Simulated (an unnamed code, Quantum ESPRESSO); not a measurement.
# VOs (Pm-3m): electron–phonon coupling with Quantum ESPRESSO, part 3 of 7

Each step names its level of theory.

So far, highest frequency, solved or plainly interpolated (cm⁻¹): step 4 (phonons and couplings with ph.x: Fermi–Dirac smearing of …) 282. The relaxed cell has a = 2.988 Å (conventional setting).

## Step 5: Ground state with pw.x

Level of this step: DFT PBEsol, scalar-relativistic, plane waves, GBRV ultrasoft pseudopotentials (Quantum ESPRESSO).

ph.x needs a tightly converged ground state on the same k mesh; the cell is that of the step before.

Input file pw.in:

```
&control
   calculation = 'scf'
   prefix = 'x'
   outdir = './tmp'
   pseudo_dir = './pseudo'
   tprnfor = .true.
   tstress = .true.
/
&system
   ibrav = 1
   celldm(1) = 5.64605641
   nat = 2
   ntyp = 2
   ecutwfc = 35.0
   ecutrho = 280.0
   occupations = 'smearing'
   smearing = 'fd'
   degauss = 0.00734986
   nbnd = 24
/
&electrons
   conv_thr = 1.0d-11
   mixing_beta = 0.5
/
ATOMIC_SPECIES
 V      50.9415  V.upf
 Os    190.2300  Os.upf
ATOMIC_POSITIONS crystal
 V      0.000000000   0.000000000   0.000000000
 Os     0.500000000   0.500000000   0.500000000
K_POINTS automatic
 8 8 8 0 0 0
```

Started as:

```
$ OMP_NUM_THREADS=1 mpirun -n 4 pw.x -nk 4 -in pw.in > pw.x.log
```

Log:

```text
[banner, memory and clock lines left out]
Program PWSCF v.7.5

     G-vector sticks info

     bravais-lattice index     =            1
     lattice parameter (alat)  =       5.6461  a.u.
     unit-cell volume          =     179.9847 (a.u.)^3
     number of atoms/cell      =            2
     number of atomic types    =            2
     number of electrons       =        29.00
     number of Kohn-Sham states=           24
     kinetic-energy cutoff     =      35.0000  Ry
     charge density cutoff     =     280.0000  Ry
     scf convergence threshold =      1.0E-11
     mixing beta               =       0.5000
     number of iterations used =            8  plain     mixing
     Exchange-correlation= SLA  PW   PSX  PSC
                           (   1   4  10   8   0   0   0)

     celldm(1)=   5.646056  celldm(2)=   0.000000  celldm(3)=   0.000000
     celldm(4)=   0.000000  celldm(5)=   0.000000  celldm(6)=   0.000000

     crystal axes: (cart. coord. in units of alat)
               a(1) = (   1.000000   0.000000   0.000000 )
               a(2) = (   0.000000   1.000000   0.000000 )
               a(3) = (   0.000000   0.000000   1.000000 )

     reciprocal axes: (cart. coord. in units 2 pi/alat)
               b(1) = (  1.000000  0.000000  0.000000 )
               b(2) = (  0.000000  1.000000  0.000000 )
               b(3) = (  0.000000  0.000000  1.000000 )

     PseudoPot. # 1 for V  read from file:
     ./pseudo/V.upf
     Pseudo is Ultrasoft + core correction, Zval = 13.0
     Using radial grid of  853 points,  6 beta functions with:
                l(1) =   0
                l(2) =   0
                l(3) =   1
                l(4) =   1
                l(5) =   2
                l(6) =   2
     Q(r) pseudized with  8 coefficients,  rinner =    1.100   1.100   1.100
                                                       1.100   1.100

     PseudoPot. # 2 for Os read from file:
     ./pseudo/Os.upf
     Pseudo is Ultrasoft + core correction, Zval = 16.0
     Using radial grid of  983 points,  8 beta functions with:
                l(1) =   0
                l(2) =   0
                l(3) =   1
                l(4) =   1
                l(5) =   2
                l(6) =   2
                l(7) =   3
                l(8) =   3
     Q(r) pseudized with  8 coefficients,  rinner =    1.150   1.150   1.150
                                                       1.150   1.150   1.150
                                                       1.150

     atomic species   valence    mass     pseudopotential
     V                13.00    50.94150     V ( 1.00)
     Os               16.00   190.23000     Os( 1.00)

     48 Sym. Ops., with inversion, found

   Cartesian axes

     site n.     atom                  positions (alat units)
         1        V      tau(   1) = (   0.0000000   0.0000000   0.0000000  )
         2        Os     tau(   2) = (   0.5000000   0.5000000   0.5000000  )

     number of k points=    35  Fermi-Dirac smearing, width (Ry)=  0.0073
                       cart. coord. in units 2pi/alat
        k(    1) = (   0.0000000   0.0000000   0.0000000), wk =   0.0039062
        k(    2) = (   0.0000000   0.0000000   0.1250000), wk =   0.0234375
        k(    3) = (   0.0000000   0.0000000   0.2500000), wk =   0.0234375
        k(    4) = (   0.0000000   0.0000000   0.3750000), wk =   0.0234375
        k(    5) = (   0.0000000   0.0000000  -0.5000000), wk =   0.0117188
        k(    6) = (   0.0000000   0.1250000   0.1250000), wk =   0.0468750
        k(    7) = (   0.0000000   0.1250000   0.2500000), wk =   0.0937500
        k(    8) = (   0.0000000   0.1250000   0.3750000), wk =   0.0937500
        k(    9) = (   0.0000000   0.1250000  -0.5000000), wk =   0.0468750
        k(   10) = (   0.0000000   0.2500000   0.2500000), wk =   0.0468750
        k(   11) = (   0.0000000   0.2500000   0.3750000), wk =   0.0937500
        k(   12) = (   0.0000000   0.2500000  -0.5000000), wk =   0.0468750
        k(   13) = (   0.0000000   0.3750000   0.3750000), wk =   0.0468750
        k(   14) = (   0.0000000   0.3750000  -0.5000000), wk =   0.0468750
        k(   15) = (   0.0000000  -0.5000000  -0.5000000), wk =   0.0117188
        k(   16) = (   0.1250000   0.1250000   0.1250000), wk =   0.0312500
[...]
k(   28) = (   0.2500000   0.2500000  -0.5000000), wk =   0.0468750
        k(   29) = (   0.2500000   0.3750000   0.3750000), wk =   0.0937500
        k(   30) = (   0.2500000   0.3750000  -0.5000000), wk =   0.0937500
        k(   31) = (   0.2500000  -0.5000000  -0.5000000), wk =   0.0234375
        k(   32) = (   0.3750000   0.3750000   0.3750000), wk =   0.0312500
        k(   33) = (   0.3750000   0.3750000  -0.5000000), wk =   0.0468750
        k(   34) = (   0.3750000  -0.5000000  -0.5000000), wk =   0.0234375
        k(   35) = (  -0.5000000  -0.5000000  -0.5000000), wk =   0.0039062

     Dense  grid:    14243 G-vectors     FFT dimensions: (  32,  32,  32)

     Smooth grid:     5041 G-vectors     FFT dimensions: (  24,  24,  24)

     Check: negative core charge=   -0.000002

     Initial potential from superposition of free atoms

     starting charge      28.4988, renormalised to      29.0000

     negative rho (up, down):  1.214E-01 0.000E+00
     Starting wfcs are   23 randomized atomic wfcs +    1 random wfcs

     Self-consistent Calculation

     iteration #  1     ecut=    35.00 Ry     beta= 0.50
     Davidson diagonalization with overlap
     ethr =  1.00E-02,  avg # of iterations =  3.6

     negative rho (up, down):  1.222E-01 0.000E+00

     total energy              =    -343.41474370 Ry
     estimated scf accuracy    <       0.49653453 Ry

     iteration #  2     ecut=    35.00 Ry     beta= 0.50
     Davidson diagonalization with overlap
     ethr =  1.71E-03,  avg # of iterations =  2.2

     negative rho (up, down):  1.257E-01 0.000E+00

     total energy              =    -343.10487431 Ry
     estimated scf accuracy    <       3.52123685 Ry

     iteration #  3     ecut=    35.00 Ry     beta= 0.50
     Davidson diagonalization with overlap
     ethr =  1.71E-03,  avg # of iterations =  1.9

     negative rho (up, down):  1.237E-01 0.000E+00

     total energy              =    -343.56752682 Ry
     estimated scf accuracy    <       0.35072950 Ry

     iteration #  4     ecut=    35.00 Ry     beta= 0.50
     Davidson diagonalization with overlap
     ethr =  1.21E-03,  avg # of iterations =  1.0

     negative rho (up, down):  1.239E-01 0.000E+00

[...]
estimated scf accuracy    <       0.00018117 Ry

     iteration #  7     ecut=    35.00 Ry     beta= 0.50
     Davidson diagonalization with overlap
     ethr =  6.25E-07,  avg # of iterations =  2.0

     negative rho (up, down):  1.240E-01 0.000E+00

     total energy              =    -343.58760038 Ry
     estimated scf accuracy    <       0.00000609 Ry

     iteration #  8     ecut=    35.00 Ry     beta= 0.50
     Davidson diagonalization with overlap
     ethr =  2.10E-08,  avg # of iterations =  1.5

     negative rho (up, down):  1.240E-01 0.000E+00

     total energy              =    -343.58760096 Ry
     estimated scf accuracy    <       0.00000011 Ry

     iteration #  9     ecut=    35.00 Ry     beta= 0.50
     Davidson diagonalization with overlap
     ethr =  3.86E-10,  avg # of iterations =  3.5

     negative rho (up, down):  1.240E-01 0.000E+00

     total energy              =    -343.58760100 Ry
     estimated scf accuracy    <       0.00000003 Ry

     iteration # 10     ecut=    35.00 Ry     beta= 0.50
     Davidson diagonalization with overlap
     ethr =  1.14E-10,  avg # of iterations =  1.0

     negative rho (up, down):  1.240E-01 0.000E+00

     total energy              =    -343.58760100 Ry
     estimated scf accuracy    <          3.9E-09 Ry

     iteration # 11     ecut=    35.00 Ry     beta= 0.50
     Davidson diagonalization with overlap
     ethr =  1.35E-11,  avg # of iterations =  1.2

     negative rho (up, down):  1.240E-01 0.000E+00

     total energy              =    -343.58760100 Ry
     estimated scf accuracy    <          8.0E-11 Ry

     iteration # 12     ecut=    35.00 Ry     beta= 0.50
     Davidson diagonalization with overlap
     ethr =  2.76E-13,  avg # of iterations =  2.1

     negative rho (up, down):  1.240E-01 0.000E+00

     End of self-consistent calculation

          k = 0.0000 0.0000 0.0000 (   619 PWs)   bands (ev):

   -64.0194 -41.7900 -23.2987 -23.2987 -23.2987 -15.6556 -15.6556 -15.6556
    13.0853  16.3783  16.3783  20.6182  20.6182  20.6182  23.6033  23.6033
    25.4669  25.4669  25.4669  31.5173  31.5173  31.5173  40.1608  41.5371

          k = 0.0000 0.0000 0.1250 (   627 PWs)   bands (ev):

   -64.0181 -41.7881 -23.3272 -23.2942 -23.2942 -15.6872 -15.6576 -15.6576
    13.4439  16.5518  16.6548  20.5648  20.5648  20.7598  23.2610  23.7266
    24.7817  24.7817  25.2488  30.3256  32.5994  32.5994  39.3413  40.6868

          k = 0.0000 0.0000 0.2500 (   647 PWs)   bands (ev):

   -64.0150 -41.7835 -23.3957 -23.2835 -23.2835 -15.7632 -15.6626 -15.6626
    14.4091  17.0455  17.3686  20.4604  20.4604  21.1670  22.3737  23.5639
    23.5639  24.0364  24.6580  28.0262  34.9557  34.9557  38.4935  40.2397

          k = 0.0000 0.0000 0.3750 (   630 PWs)   bands (ev):

   -64.0119 -41.7787 -23.4634 -23.2726 -23.2726 -15.8380 -15.6674 -15.6674
    15.6029  17.7423  18.1439  20.4079  20.4079  21.3042  21.7698  22.6026
    22.6026  23.8789  24.3719  25.9923  37.5956  37.5956  38.0261  39.1448

          k = 0.0000 0.0000-0.5000 (   642 PWs)   bands (ev):

   -64.0106 -41.7768 -23.4913 -23.2682 -23.2682 -15.8689 -15.6696 -15.6696
    16.2252  18.1803  18.4605  20.4084  20.4084  20.7155  22.2175  22.2319
    22.2319  23.3591  24.5534  25.1099  37.8812  38.5276  39.1945  39.1945

          k = 0.0000 0.1250 0.1250 (   631 PWs)   bands (ev):

   -64.0168 -41.7860 -23.3290 -23.3185 -23.2900 -15.6982 -15.6762 -15.6589
[...]
k = 0.0000 0.1250 0.2500 (   638 PWs)   bands (ev):

[...]
k = 0.0000 0.1250 0.3750 (   632 PWs)   bands (ev):

[...]
k = 0.0000 0.1250-0.5000 (   622 PWs)   bands (ev):

[...]
k = 0.0000 0.2500 0.2500 (   634 PWs)   bands (ev):

[...]
k = 0.0000 0.2500 0.3750 (   630 PWs)   bands (ev):

[...]
k = 0.0000 0.2500-0.5000 (   616 PWs)   bands (ev):

[...]
k = 0.0000 0.3750 0.3750 (   626 PWs)   bands (ev):

[...]
k = 0.0000 0.3750-0.5000 (   628 PWs)   bands (ev):

[...]
k = 0.0000-0.5000-0.5000 (   624 PWs)   bands (ev):

[...]
k = 0.1250 0.1250 0.1250 (   633 PWs)   bands (ev):

[...]
k = 0.1250 0.1250 0.2500 (   630 PWs)   bands (ev):

[...]
k = 0.1250 0.1250 0.3750 (   631 PWs)   bands (ev):

[...]
k = 0.1250 0.1250-0.5000 (   624 PWs)   bands (ev):

[...]
k = 0.1250 0.2500 0.2500 (   629 PWs)   bands (ev):

[...]
k = 0.1250 0.2500 0.3750 (   632 PWs)   bands (ev):

[...]
k = 0.1250 0.2500-0.5000 (   624 PWs)   bands (ev):

[...]
k = 0.1250 0.3750 0.3750 (   616 PWs)   bands (ev):

[...]
k = 0.1250 0.3750-0.5000 (   624 PWs)   bands (ev):

[...]
k = 0.1250-0.5000-0.5000 (   624 PWs)   bands (ev):

[...]
k = 0.2500 0.2500 0.2500 (   630 PWs)   bands (ev):

[...]
k = 0.2500 0.2500 0.3750 (   621 PWs)   bands (ev):

[...]
k = 0.2500 0.2500-0.5000 (   630 PWs)   bands (ev):

[...]
k = 0.2500 0.3750 0.3750 (   627 PWs)   bands (ev):

[...]
k = 0.2500 0.3750-0.5000 (   632 PWs)   bands (ev):

[...]
k = 0.2500-0.5000-0.5000 (   636 PWs)   bands (ev):

[...]
k = 0.3750 0.3750 0.3750 (   627 PWs)   bands (ev):

[...]
k = 0.3750 0.3750-0.5000 (   634 PWs)   bands (ev):

[...]
17.6624  18.1173  18.1875  19.5707  19.8174  20.6330  23.6881  23.7862
    24.1911  24.3291  29.2918  30.1144  32.2777  32.9922  33.3697  35.1641

          k = 0.3750-0.5000-0.5000 (   640 PWs)   bands (ev):

   -63.9949 -41.7428 -23.4653 -23.4653 -23.4281 -15.8257 -15.8257 -15.8053
    17.7358  18.1091  18.1091  19.4711  20.5510  20.5510  23.7437  23.7878
    24.2767  24.3581  29.9761  30.8352  30.8352  32.8808  33.6762  35.5386

          k =-0.5000-0.5000-0.5000 (   624 PWs)   bands (ev):

   -63.9936 -41.7402 -23.4584 -23.4584 -23.4584 -15.8317 -15.8317 -15.8317
    18.0275  18.0275  18.0275  20.2970  20.2970  20.2970  23.8082  23.8082
    24.3692  24.3692  30.1681  31.9275  31.9275  31.9275  32.5415  35.0001

     the Fermi energy is    22.7767 ev

!    total energy              =    -343.58760100 Ry
     estimated scf accuracy    <          1.7E-13 Ry
     smearing contrib. (-TS)   =      -0.00595057 Ry
     internal energy E=F+TS    =    -343.58165043 Ry

     The total energy is F=E-TS. E is the sum of the following terms:
     one-electron contribution =     -64.24186668 Ry
     hartree contribution      =      50.07736559 Ry
     xc contribution           =     -56.75660886 Ry
     ewald contribution        =    -272.66054048 Ry

     convergence has been achieved in  12 iterations

     negative rho (up, down):  1.240E-01 0.000E+00

     Forces acting on atoms (cartesian axes, Ry/au):

     atom    1 type  1   force =     0.00000000    0.00000000    0.00000000
     atom    2 type  2   force =     0.00000000    0.00000000    0.00000000

     Total force =     0.000000     Total SCF correction =     0.000000

     Computing stress (Cartesian axis) and pressure

     negative rho (up, down):  1.240E-01 0.000E+00
          total   stress  (Ry/bohr**3)                   (kbar)     P=      -16.70
  -0.00011354   0.00000000   0.00000000          -16.70        0.00        0.00
   0.00000000  -0.00011354   0.00000000            0.00      -16.70        0.00
   0.00000000   0.00000000  -0.00011354            0.00        0.00      -16.70

     XML data file, charge density, pseudopotentials, collected wavefunctions
```

This step gave:

```yaml
pressure: -1.67 GPa
```

With these potentials, mesh and smearing the cell is at -1.7 GPa; at this low cutoff most of that is Pulay stress.

(Continued in part 4 of 7.)

[Logs are printed without paths, hosts, clocks, repeated set-up lines and the standing remarks that a program may print on its own settings, such as how far it seeks lower states.]

[Hosts, paths, dates, database ids (printed as entryN), source tags and the programs' standing remarks are cut or masked in the printed files.]
